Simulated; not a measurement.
Computed results, one entry a study.

```json
{"subject": "λ, α²F and ρ(T) of HfMo in the B2 ordering", "lattice_ang": [[3.324, -0.0, -0.0], [-0.0, 3.324, 0.0], [-0.0, 0.0, 3.324]], "atoms": [["Hf", 1.0, 0.0, 1.0], ["Mo", 0.5, 0.5, 0.5]], "method": "DFT PBE, scalar-relativistic, plane waves, PAW (and 2 further levels or steps)", "program": "unnamed code", "settings_of_one_run": "cutoff 420 eV, 9×9×9 k-mesh, Methfessel-Paxton occupations, smearing width 0.2 eV, 12×12×12 scattering mesh, 3×3×3 q-mesh", "cost": "9 runs, 8.3 min in all on 4 threads of Arm Neoverse V2, shared host (the runs of this entry)", "notes": "The structure was built from a prototype and need not be the compound’s stable phase. In doubt: the program doubts the meshes or the phonons of the coupling sums (in some of the runs), which bears on λ, Tc and transport values. The program’s warnings: vibrations at or below zero. No spin–orbit coupling, which matters for Hf. The structure is a hand-built model. In the run quoted no mode is imaginary at the wavevectors of the 3×3×3 mesh; wavevectors off that mesh are interpolated. In the plain interpolation 1.3 % of the modes are imaginary. Only scattering by harmonic phonons counts; impurities, grain boundaries and thermal expansion are left out. The structure was built by hand as an ordered model, and its stability against other phases was not tested.", "results": {"run": "PBE, q 3×3×3, k 9×9×9, scattering 12×12×12", "coupling_constant_lambda": "2.13", "log_mean_phonon_energy_omega_log": "10.3 meV", "states_at_the_fermi_level": "2.00 states/eV/spin/cell", "drude_plasma_energy": "8.28 eV", "hall_coefficient_at_300_k": "9.9 × 10⁻¹¹ m³/C", "change_between_its_two_finest_scattering_meshes": "λ 12 %, resistivity at 300 K 3 %", "time_of_that_run": "2.6 min", "coupling_lambda_by_gaussian_sums_at_0p2_ev_dft_norm_conserving_cutoff_1143_ev_q_2x2x2_k_10x10x10": "2.09"}}
```

[Logs are printed without paths, hosts, clocks, repeated set-up lines and the standing remarks that a program may print on its own settings, such as how far it seeks lower states.]

[Hosts, paths, dates, database ids (printed as entryN), source tags and the programs' standing remarks are cut or masked in the printed files.]
